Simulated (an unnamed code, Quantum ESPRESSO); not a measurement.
# CoRe in the Bh ordering: electron–phonon coupling with Quantum ESPRESSO, part 2 of 4

Each step names its level of theory.

So far. Step 2 (Tight relaxation): The largest force is now zero by symmetry and the largest stress component 0.0055 GPa. Step 3 (Ground state with pw.x): With these potentials, mesh and smearing the cell is at -0.91 GPa. The relaxed cell has a = 2.646, c = 4.094 Å (conventional setting).

The structure was built from a prototype and need not be the compound's stable phase.

### Step 4. Second program, linear response: Methfessel–Paxton smearing of 0.2 eV

Level of this step: DFT PBEsol, scalar-relativistic, plane waves, GBRV ultrasoft pseudopotentials (Quantum ESPRESSO).

ph.x gives each mode's frequency and linewidth; λ of a mode follows from Gaussian double-delta sums over the k mesh, here at four widths.

Contents of ph.in:

```
phonons and couplings
 &inputph
    prefix='x',
    outdir='./tmp',
    tr2_ph=1.0d-15,
    fildyn='x.dyn',
    fildvscf='dvscf',
    ldisp=.true.,
    nq1=2,
    nq2=2,
    nq3=2,
    electron_phonon='simple',
    el_ph_ngauss=0,
    el_ph_sigma=0.00734986,
    el_ph_nsigma=4,
    alpha_mix(1)=0.5,
    amass(1)=58.9332,
    amass(2)=186.207,
 /
```

Started as:

```
$ OMP_NUM_THREADS=1 mpirun -n 4 ph.x -nk 4 -in ph.in > ph.x.log
```

The log of the run:

```text
[banner, memory and clock lines left out]
Program PHONON v.7.5

     ./tmp/x.save/

     IMPORTANT: XC functional enforced from input :
     Exchange-correlation= PBESOL
                           (   1   4  10   8   0   0   0)
     Any further DFT definition will be discarded
     Please, verify this is what you really want

     G-vector sticks info

     Check: negative core charge=   -0.000015

     negative rho (up, down):  1.410E-01 0.000E+00
     Reading collected, re-writing distributed wavefunctions in ./tmp/

     Dynamical matrices for ( 2, 2, 2)  uniform grid of q-points
     (   4 q-points):
       N         xq(1)         xq(2)         xq(3)
       1   0.000000000   0.000000000   0.000000000
       2   0.000000000   0.000000000  -0.323137570
       3  -0.000000633  -0.577350269   0.000000000
       4  -0.000000633  -0.577350269  -0.323137570

     Number and degeneracy of irreps per q-point
       N         xq(1)         xq(2)         xq(3)   N irreps
Eigenvectors exchange needed    1    3
Eigenvectors exchange needed    3    4
       1   0.000000000   0.000000000   0.000000000       4
        2   2   1   1
       2   0.000000000   0.000000000  -0.323137570       4
        1   1   2   2
       3  -0.000000633  -0.577350269   0.000000000       6
     No degeneracy
       4  -0.000000633  -0.577350269  -0.323137570       6
     No degeneracy

     Saving dvscf to file. Distribute only q points, not irreducible representations.

     Calculation of q =    0.0000000   0.0000000   0.0000000

     phonons and couplings

     bravais-lattice index     =            0
     lattice parameter (alat)  =       5.0004  a.u.
     unit-cell volume          =     167.5459 (a.u.)^3
     number of atoms/cell      =            2
     number of atomic types    =            2
     kinetic-energy cut-off    =      52.0000  Ry
     charge density cut-off    =     416.0000  Ry
     convergence threshold     =      1.0E-15
     beta                      =       0.5000
     number of iterations used =            4
     Exchange-correlation= PBESOL
                           (   1   4  10   8   0   0   0)

     celldm(1)=    5.00042  celldm(2)=    0.00000  celldm(3)=    0.00000
     celldm(4)=    0.00000  celldm(5)=    0.00000  celldm(6)=    0.00000

     crystal axes: (cart. coord. in units of alat)
               a(1) = (  1.0000 -0.0000  0.0000 )
               a(2) = ( -0.5000  0.8660  0.0000 )
               a(3) = (  0.0000  0.0000  1.5473 )

     reciprocal axes: (cart. coord. in units 2 pi/alat)
               b(1) = (  1.0000  0.5773 -0.0000 )
               b(2) = (  0.0000  1.1547 -0.0000 )
               b(3) = ( -0.0000 -0.0000  0.6463 )

     Atoms inside the unit cell:

     Cartesian axes

     site n.  atom      mass           positions (alat units)
        1  Co     58.9332   tau(    1) = (    0.00000    0.57735    0.38683  )
        2  Re    186.2070   tau(    2) = (    0.50000    0.28867    1.16050  )

     Computing dynamical matrix for
                    q = (   0.0000000   0.0000000   0.0000000 )

      7 Sym.Ops. (with q -> -q+G )

     G cutoff =  263.4798  (  24015 G-vectors)     FFT grid: ( 36, 36, 54)
     G cutoff =  131.7399  (   8483 G-vectors)  smooth grid: ( 24, 24, 36)

     number of k points=    72  Methfessel-Paxton smearing, width (Ry)=  0.0147

     PseudoPot. # 1 for Co read from file:
     ./pseudo/Co.upf
     Pseudo is Ultrasoft + core correction, Zval = 17.0
     Using radial grid of  863 points,  6 beta functions with:
                l(1) =   0
                l(2) =   0
                l(3) =   1
                l(4) =   1
                l(5) =   2
                l(6) =   2
     Q(r) pseudized with  8 coefficients,  rinner =    1.200   1.200   1.200
                                                       1.200   1.200

     PseudoPot. # 2 for Re read from file:
     ./pseudo/Re.upf
     Pseudo is Ultrasoft + core correction, Zval = 15.0
     Using radial grid of  981 points,  8 beta functions with:
                l(1) =   0
                l(2) =   0
                l(3) =   1
                l(4) =   1
                l(5) =   2
                l(6) =   2
                l(7) =   3
                l(8) =   3
     Q(r) pseudized with  8 coefficients,  rinner =    1.150   1.150   1.150
                                                       1.150   1.150   1.150
                                                       1.150

     Mode symmetry, C_3h (-6)   point group:

     Atomic displacements:
     There are    4 irreducible representations

     Representation     1      2 modes -  To be done

     Representation     2      2 modes -  To be done

     Representation     3      1 modes -  To be done

     Representation     4      1 modes -  To be done

     Alpha used in Ewald sum =   2.8000

     negative rho (up, down):  1.410E-01 0.000E+00

     Representation #   1 modes #   1   2

     Self-consistent Calculation

     Pert. #  1: Fermi energy shift (Ry) =     7.2280E-20     0.0000E+00
     Pert. #  2: Fermi energy shift (Ry) =    -1.0842E-19     0.0000E+00

      thresh= 1.000E-02 alpha_mix =  0.500 |ddv_scf|^2 =  2.196E-06

     Pert. #  1: Fermi energy shift (Ry) =    -7.2280E-20     1.9592E-39
     Pert. #  2: Fermi energy shift (Ry) =     3.6140E-20     0.0000E+00

      thresh= 1.482E-04 alpha_mix =  0.500 |ddv_scf|^2 =  1.220E-07

     Pert. #  1: Fermi energy shift (Ry) =    -3.2526E-19     6.1224E-41
     Pert. #  2: Fermi energy shift (Ry) =     1.0842E-19     0.0000E+00

      thresh= 3.493E-05 alpha_mix =  0.500 |ddv_scf|^2 =  4.258E-09

     Pert. #  1: Fermi energy shift (Ry) =    -1.8070E-19     3.0612E-41
     Pert. #  2: Fermi energy shift (Ry) =     1.4456E-19     0.0000E+00

      thresh= 6.525E-06 alpha_mix =  0.500 |ddv_scf|^2 =  1.397E-11

     Pert. #  1: Fermi energy shift (Ry) =    -3.6140E-20     1.9132E-42
     Pert. #  2: Fermi energy shift (Ry) =     1.4456E-19     0.0000E+00

      thresh= 3.737E-07 alpha_mix =  0.500 |ddv_scf|^2 =  1.112E-12

     Pert. #  1: Fermi energy shift (Ry) =    -3.6140E-20    -9.5662E-43
     Pert. #  2: Fermi energy shift (Ry) =     1.8070E-19     0.0000E+00

      thresh= 1.054E-07 alpha_mix =  0.500 |ddv_scf|^2 =  1.375E-14

     Pert. #  1: Fermi energy shift (Ry) =    -3.9754E-19    -9.5662E-43
     Pert. #  2: Fermi energy shift (Ry) =     1.4456E-19     0.0000E+00

      thresh= 1.172E-08 alpha_mix =  0.500 |ddv_scf|^2 =  1.786E-15

     Pert. #  1: Fermi energy shift (Ry) =    -7.2280E-20    -9.5662E-43
     Pert. #  2: Fermi energy shift (Ry) =     1.8070E-19     0.0000E+00

      thresh= 4.227E-09 alpha_mix =  0.500 |ddv_scf|^2 =  1.363E-17

[...]
atomic species   valence    mass     pseudopotential
     Co               17.00    58.93320     Co( 1.00)
     Re               15.00   186.20700     Re( 1.00)

      6 Sym. Ops. (no inversion) found

   Cartesian axes

     site n.     atom                  positions (alat units)
         1        Co     tau(   1) = (   0.0000006   0.5773503   0.3868321  )
         2        Re     tau(   2) = (   0.5000003   0.2886746   1.1604964  )

     number of k points=   416  Methfessel-Paxton smearing, width (Ry)=  0.0147

     Number of k-points >= 100: set verbosity='high' to print them.

     Dense  grid:    24015 G-vectors     FFT dimensions: (  36,  36,  54)

     Smooth grid:     8483 G-vectors     FFT dimensions: (  24,  24,  36)

     Check: negative core charge=   -0.000015

     The potential is recalculated from file :
     ./tmp/_ph0/x.q_4/x.save/charge-density

     negative rho (up, down):  1.410E-01 0.000E+00
     Starting wfcs are   26 atomic wfcs

     Band Structure Calculation
     Davidson diagonalization with overlap

     ethr =  3.13E-11,  avg # of iterations = 11.8

     End of band structure calculation

     Number of k-points >= 100: set verbosity='high' to print the bands.

     the Fermi energy is    22.5927 ev

     Writing config to output data dir ./tmp/_ph0/x.q_4/x.save/ :
     XML data file

     phonons and couplings

     bravais-lattice index     =            0
     lattice parameter (alat)  =       5.0004  a.u.
     unit-cell volume          =     167.5459 (a.u.)^3
     number of atoms/cell      =            2
     number of atomic types    =            2
     kinetic-energy cut-off    =      52.0000  Ry
     charge density cut-off    =     416.0000  Ry
     convergence threshold     =      1.0E-15
     beta                      =       0.5000
     number of iterations used =            4
     Exchange-correlation= PBESOL
                           (   1   4  10   8   0   0   0)

     celldm(1)=    5.00042  celldm(2)=    0.00000  celldm(3)=    0.00000
     celldm(4)=    0.00000  celldm(5)=    0.00000  celldm(6)=    0.00000

     crystal axes: (cart. coord. in units of alat)
               a(1) = (  1.0000 -0.0000  0.0000 )
               a(2) = ( -0.5000  0.8660  0.0000 )
               a(3) = (  0.0000  0.0000  1.5473 )

     reciprocal axes: (cart. coord. in units 2 pi/alat)
               b(1) = (  1.0000  0.5773 -0.0000 )
               b(2) = (  0.0000  1.1547 -0.0000 )
               b(3) = ( -0.0000 -0.0000  0.6463 )

     Atoms inside the unit cell:

     Cartesian axes

     site n.  atom      mass           positions (alat units)
        1  Co     58.9332   tau(    1) = (    0.00000    0.57735    0.38683  )
        2  Re    186.2070   tau(    2) = (    0.50000    0.28867    1.16050  )

     Computing dynamical matrix for
                    q = (  -0.0000006  -0.5773503  -0.3231376 )

      3 Sym.Ops. (with q -> -q+G )

     G cutoff =  263.4798  (  24015 G-vectors)     FFT grid: ( 36, 36, 54)
     G cutoff =  131.7399  (   8483 G-vectors)  smooth grid: ( 24, 24, 36)

     number of k points=   416  Methfessel-Paxton smearing, width (Ry)=  0.0147

     PseudoPot. # 1 for Co read from file:
     ./pseudo/Co.upf
     Pseudo is Ultrasoft + core correction, Zval = 17.0
     Using radial grid of  863 points,  6 beta functions with:
[...]
Q(r) pseudized with  8 coefficients,  rinner =    1.200   1.200   1.200
                                                       1.200   1.200

     PseudoPot. # 2 for Re read from file:
     ./pseudo/Re.upf
     Pseudo is Ultrasoft + core correction, Zval = 15.0
     Using radial grid of  981 points,  8 beta functions with:
                l(1) =   0
                l(2) =   0
                l(3) =   1
                l(4) =   1
                l(5) =   2
                l(6) =   2
                l(7) =   3
                l(8) =   3
     Q(r) pseudized with  8 coefficients,  rinner =    1.150   1.150   1.150
                                                       1.150   1.150   1.150
                                                       1.150

     Atomic displacements:
     There are    6 irreducible representations

     Representation     1      1 modes -  To be done

     Representation     2      1 modes -  To be done

     Representation     3      1 modes -  To be done

     Representation     4      1 modes -  To be done

     Representation     5      1 modes -  To be done

     Representation     6      1 modes -  To be done

     Alpha used in Ewald sum =   2.8000

     negative rho (up, down):  1.410E-01 0.000E+00

     Representation #   1 mode #   1

     Self-consistent Calculation

[...]
End of self-consistent calculation

     Convergence has been achieved

     Representation #   2 mode #   2

     Self-consistent Calculation

[...]
End of self-consistent calculation

     Convergence has been achieved

     Representation #   3 mode #   3

     Self-consistent Calculation

[...]
End of self-consistent calculation

     Convergence has been achieved

     Representation #   4 mode #   4

     Self-consistent Calculation

[...]
End of self-consistent calculation

     Convergence has been achieved

     Representation #   5 mode #   5

     Self-consistent Calculation

[...]
End of self-consistent calculation

     Convergence has been achieved

     Representation #   6 mode #   6

     Self-consistent Calculation

[...]
thresh= 9.096E-04 alpha_mix =  0.500 |ddv_scf|^2 =  5.675E-06

      thresh= 2.382E-04 alpha_mix =  0.500 |ddv_scf|^2 =  2.981E-07

      thresh= 5.460E-05 alpha_mix =  0.500 |ddv_scf|^2 =  5.056E-09

      thresh= 7.111E-06 alpha_mix =  0.500 |ddv_scf|^2 =  5.183E-11

      thresh= 7.199E-07 alpha_mix =  0.500 |ddv_scf|^2 =  3.072E-12

      thresh= 1.753E-07 alpha_mix =  0.500 |ddv_scf|^2 =  6.645E-14

      thresh= 2.578E-08 alpha_mix =  0.500 |ddv_scf|^2 =  8.604E-15

      thresh= 9.276E-09 alpha_mix =  0.500 |ddv_scf|^2 =  6.940E-16

     End of self-consistent calculation

     Convergence has been achieved

     Number of q in the star =    3
     List of q in the star:
          1  -0.000000633  -0.577350269  -0.323137570
          2  -0.499999684   0.288675683  -0.323137570
          3   0.500000316   0.288674586  -0.323137570

     Diagonalizing the dynamical matrix

     q = (   -0.000000633  -0.577350269  -0.323137570 )

 **************************************************************************
     freq (    1) =       3.447883 [THz] =     115.009006 [cm-1]
     freq (    2) =       4.101052 [THz] =     136.796364 [cm-1]
     freq (    3) =       5.805354 [THz] =     193.645767 [cm-1]
     freq (    4) =       6.417997 [THz] =     214.081323 [cm-1]
     freq (    5) =       7.266141 [THz] =     242.372382 [cm-1]
     freq (    6) =       8.389382 [THz] =     279.839672 [cm-1]
 **************************************************************************

     Gaussian Broadening:   0.007 Ry, ngauss=   0
     DOS = 10.813633 states/spin/Ry/Unit Cell at Ef= 22.597173 eV
     double delta at Ef =265.072357
[...]
Gaussian Broadening:   0.015 Ry, ngauss=   0
     DOS = 13.878968 states/spin/Ry/Unit Cell at Ef= 22.605913 eV
     double delta at Ef =382.884683
[...]
Gaussian Broadening:   0.022 Ry, ngauss=   0
     DOS = 15.046819 states/spin/Ry/Unit Cell at Ef= 22.613863 eV
     double delta at Ef =455.782296
[...]
lambda(    5)=  0.0721   gamma=   54.70 GHz
     lambda(    6)=  0.0385   gamma=   38.92 GHz

     Gaussian Broadening:   0.029 Ry, ngauss=   0
     DOS = 15.327496 states/spin/Ry/Unit Cell at Ef= 22.615711 eV
     double delta at Ef =465.100562
     lambda(    1)=  0.0832   gamma=   14.47 GHz
     lambda(    2)=  0.0618   gamma=   15.20 GHz
     lambda(    3)=  0.0933   gamma=   46.01 GHz
     lambda(    4)=  0.0465   gamma=   28.06 GHz
     lambda(    5)=  0.0818   gamma=   63.19 GHz
     lambda(    6)=  0.0373   gamma=   38.42 GHz
```

This step gave:

```
highest frequency, solved or plainly interpolated : 279.8 cm⁻¹
omega log against width                           : 20.14, 21.61, 21.4, 21.16 meV, at widths 0.1 to 0.4 eV
```

As ph.x prints them, no sum rule imposed; at the zone centre the sum is no linewidth. Double-delta sums:

| q1 | q2 | q3 | star | mode | omega (meV) | lambda_q, sigma 0.1 eV | lambda_q, sigma 0.2 eV | lambda_q, sigma 0.3 eV | lambda_q, sigma 0.4 eV | half width at sigma 0.2 (meV) |
| --- | --- | --- | --- | --- | --- | --- | --- | --- | --- | --- |
| 0 | 0 | 0 | 1 | 1 | -0.7507 | 0 | 0 | 0 | 0 | 4.14e-5 |
| 0 | 0 | 0 | 1 | 2 | 0.1447 | 0 | 0 | 0 | 0 | 4.14e-5 |
| 0 | 0 | 0 | 1 | 3 | 0.1447 | 0 | 0 | 0 | 0 | 4.14e-5 |
| 0 | 0 | 0 | 1 | 4 | 22.26 | 0.2015 | 0.1132 | 0.0894 | 0.0766 | 0.1797 |
| 0 | 0 | 0 | 1 | 5 | 22.26 | 0.2015 | 0.1132 | 0.0894 | 0.0766 | 0.1797 |
| 0 | 0 | 0 | 1 | 6 | 32.99 | 0.0119 | 0.0153 | 0.0163 | 0.017 | 0.05323 |
| 0 | 0 | 0.5 | 1 | 1 | 10.97 | 0.0083 | 0.0102 | 0.0184 | 0.0244 | 0.003929 |
| 0 | 0 | 0.5 | 1 | 2 | 10.97 | 0.0083 | 0.0102 | 0.0184 | 0.0244 | 0.003929 |
| 0 | 0 | 0.5 | 1 | 3 | 17.14 | 0.2199 | 0.0816 | 0.0634 | 0.0641 | 0.0768 |
| 0 | 0 | 0.5 | 1 | 4 | 17.14 | 0.2199 | 0.0816 | 0.0634 | 0.0641 | 0.0768 |
| 0 | 0 | 0.5 | 1 | 5 | 20.26 | 0.0925 | 0.0474 | 0.051 | 0.0509 | 0.06232 |
| 0 | 0 | 0.5 | 1 | 6 | 30.97 | 6.00e-4 | 0.0057 | 0.0248 | 0.0388 | 0.01754 |
| 0 | 0.5 | 0 | 3 | 1 | 14.03 | 0.0061 | 0.0762 | 0.1154 | 0.1285 | 0.04806 |
| 0 | 0.5 | 0 | 3 | 2 | 14.44 | 0.0687 | 0.1157 | 0.1253 | 0.1301 | 0.0773 |
| 0 | 0.5 | 0 | 3 | 3 | 24.12 | 0.0265 | 0.0593 | 0.0628 | 0.0666 | 0.1105 |
| 0 | 0.5 | 0 | 3 | 4 | 28.74 | 0.0553 | 0.1478 | 0.154 | 0.1446 | 0.3913 |
| 0 | 0.5 | 0 | 3 | 5 | 29.22 | 0.0079 | 0.0314 | 0.0422 | 0.0487 | 0.08598 |
| 0 | 0.5 | 0 | 3 | 6 | 30.93 | 0.0288 | 0.0662 | 0.0717 | 0.0689 | 0.2028 |
| 0 | 0.5 | 0.5 | 3 | 1 | 14.26 | 0.0152 | 0.0471 | 0.0704 | 0.0832 | 0.03065 |
| 0 | 0.5 | 0.5 | 3 | 2 | 16.96 | 0.0148 | 0.0365 | 0.0503 | 0.0618 | 0.03366 |
| 0 | 0.5 | 0.5 | 3 | 3 | 24.01 | 0.0291 | 0.0708 | 0.0847 | 0.0933 | 0.1309 |
| 0 | 0.5 | 0.5 | 3 | 4 | 26.54 | 0.0025 | 0.0237 | 0.0393 | 0.0465 | 0.05356 |
| 0 | 0.5 | 0.5 | 3 | 5 | 30.05 | 0.0265 | 0.0517 | 0.0721 | 0.0818 | 0.1496 |
| 0 | 0.5 | 0.5 | 3 | 6 | 34.7 | 0.0062 | 0.0301 | 0.0385 | 0.0373 | 0.1161 |

Mean over the q mesh without its centre; few wavevectors enter, so none of the widths can be taken as converged. The coupling constant λ, lambda by Gaussian width:

| Gaussian width (eV) | coupling constant λ, lambda |
| --- | --- |
| 0.100 | 0.202 |
| 0.200 | 0.358 |
| 0.300 | 0.431 |
| 0.400 | 0.463 |

λ runs from 0.202 at 0.1 eV to 0.463 at 0.4 eV.

[end of part 2 of 4]

[Logs are printed without paths, hosts, clocks, repeated set-up lines and the standing remarks that a program may print on its own settings, such as how far it seeks lower states.]

[Hosts, paths, dates, database ids (printed as entryN), source tags and the programs' standing remarks are cut or masked in the printed files.]
